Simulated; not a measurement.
# Ba8Si5Sn3 (Sn on 38 % of the Si sites, one arrangement): which shell does photoemission see at 40.8 and 60 eV? (PBE)

The valence band of Ba8Si5Sn3 (Sn on 38 % of the Si sites, one arrangement) mixes several shells. Work out by hand which one leads the spectrum's area at each photon energy.

Filled states come from the projected DOS of the program (PBE, plane waves); cross sections σ and asymmetry parameters β are those of free atoms in a Dirac–Hartree–Slater calculation. A shell's area is states × σ × angular factor, which is 1 + β·P₂(cos θ) for linear light, with θ = 0° from the polarisation and P₂ = 1.000.

**At 40.8 eV** (states counted from 30.0 eV below the zero; other shells add 16 to the products' sum of 110):

| shell | filled states a cell | cross section (Mb an electron) | β | angular factor | product | share by hand (%) | share in the simulated spectrum (%) |
| --- | --- | --- | --- | --- | --- | --- | --- |
| Ba 5p | 46.29 | 0.443 | 1.62 | 2.62 | 53.8 | 49 | 49 |
| Sn 4d | 29.98 | 1.19 | 0.12 | 1.12 | 40.1 | 36 | 36 |

**At 60 eV** (states counted from 30.0 eV below the zero; other shells add 14 to the products' sum of 206):

| shell | filled states a cell | cross section (Mb an electron) | β | angular factor | product | share by hand (%) | share in the simulated spectrum (%) |
| --- | --- | --- | --- | --- | --- | --- | --- |
| Ba 5p | 46.29 | 0.129 | 0.61 | 1.61 | 9.56 | 5 | 5 |
| Sn 4d | 29.98 | 3.96 | 0.54 | 1.54 | 183 | 89 | 89 |

Ba 5p leads at 40.8 eV and Sn 4d at 60 eV. Between the two energies σ of Ba 5p changes by a factor 0.29 and that of Sn 4d by 3.3, so their ratio moves 11-fold in favour of the second. The simulated spectrum uses the same rule on the energy-resolved DOS, so the two share columns agree within a few points.

The angular factor decides the lead at one of the energies. Only crystals where the two columns agree within 4 points and the lead is clear are worked in this form. Free-atom cross sections ignore the solid's final states, no escape depth or background enters, and the count of states a shell hangs on the projection.

What the underlying runs cost (PBE, Ba8Si5Sn3, 16 atoms, k-mesh 4×4×4, cutoff 420 eV), all on 4 threads of Arm Neoverse V2, shared host:

| run | wall time |
| --- | --- |
| relaxation of atoms | 2.2 min |
| SCF, states at listed k-points, fields at the nuclei and DOS | 3 min |
